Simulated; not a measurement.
# Calculated records

```json
{"subject": "AgF (model cell, started as zinc blende): from the cell to its phonons", "lattice_ang": [[0.0, 2.6609, 2.6609], [2.6609, 0.0, 2.6609], [2.6609, 2.6609, 0.0]], "atoms": [["Ag", 0.0, 0.0, 0.0], ["F", 0.25, 0.25, 0.25]], "method": "DFT PBEsol, scalar-relativistic, plane waves, PAW", "program": "unnamed code", "settings_of_one_run": "cutoff 420 eV, 12×12×12 k-mesh, 4×4×4 q-mesh, Methfessel-Paxton occupations, smearing width 0.15 eV", "cost": "4 runs, 4.5 min in all on 4 threads of Arm Neoverse V2, shared host (the runs of this entry)", "notes": "The structure was built from a prototype and need not be the compound’s stable phase. The program’s warnings: phonon interpolation lacks dipole term, phonon interpolation lacks quadrupole term and unresolved pair at count. With no gap, or one that is small against the smearing, the frequencies hang on the k mesh and the smearing, most of all near Kohn anomalies. A semilocal functional can close a gap that the real compound would have, so the metallic treatment may be an artefact of the level. The starting cell was built on a prototype and not taken from a measurement, so the phase need not exist. These are harmonic frequencies at zero temperature: anharmonic shifts, linewidths and thermal expansion are left out.", "results": {"space_group_after_relaxation_within_0p01_a": "F-43m", "volume_per_atom": "18.8 Å³", "electronic_character": "no gap on this mesh", "highest_optical_mode_at_the_zone_centre_no_lo_to_term": "142 cm⁻¹", "lowest_optical_zone_centre_mode": "142 cm⁻¹", "lowest_mode_on_the_q_mesh_acoustic_modes_at_gamma_apart": "-53.9 cm⁻¹", "highest_frequency_on_the_path_or_at_a_solved_wavevector": "287 cm⁻¹", "imaginary_modes_on_the_4x4x4_q_mesh": "yes"}}
```

[Logs are printed without paths, hosts, clocks, repeated set-up lines and the standing remarks that a program may print on its own settings, such as how far it seeks lower states.]

[Hosts, paths, dates, database ids (printed as entryN), source tags and the programs' standing remarks are cut or masked in the printed files.]
